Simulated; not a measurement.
## (9,9) carbon nanotube bundle (108 atoms): geometry optimisation

The cell holds 108 atoms: 108 C. Its edges and angles: a = 15.506 Å, b = 15.506 Å, c = 7.380 Å, α = 90.0°, β = 90.0°, γ = 120.0°. It derives from C (graphene). graphene sheet (a = 2.46 A) rolled into an (9,9) tube of diameter 12.21 A, 3 periods, hexagonal bundle with 3.3 A between walls, displaced by a Gaussian of 0.02 A; then relaxed. The structure's axis is c.

| Property | Result |
| --- | --- |
| method | Kohn-Sham DFT, LDA, PAW (set soft_2), plane waves |
| program | unnamed code |
| settings of one run | cutoff 420 eV, 1×1×2 k-mesh, Fermi-Dirac occupations, smearing width 0.025 eV, threads 4, repeats 1×1×1 |
| cost | 3 runs, 3.6 min in all on 4 threads of Arm Neoverse V1, shared host (the runs of this entry) |
| notes | The program’s warnings: xc potential rough in thin density. |
| energy change in the relaxation | -23.47 meV/atom |
| r.m.s. displacement | 0.035 Å |
| largest displacement | 0.075 Å |
| free energy per atom | -242.9072 eV/atom |
| density | 1.402 g/cm³ |
| pressure | -1.971 GPa |
| r.m.s. force component | 0.0105 eV/Å |
| wall time of the 3 DFT runs | 3.6 min |

Relaxation lowers the energy by 23.5 meV/atom and moves atoms by 0.035 Å r.m.s.; the r.m.s. force component goes from 1.1 to 0.011 eV/Å, the pressure goes from -2.0 to -2.0 GPa. By the final cutoffs no bond was broken or made. The r.m.s. move is of the size of the random displacements put into the start (0.035 Å r.m.s. in three dimensions). First to last step the energy falls by 2.534 eV; the largest move, 0.07 Å, is that of C81.

[Hosts, paths, dates, database ids (printed as entryN), source tags and the programs' standing remarks are cut or masked in the printed files.]
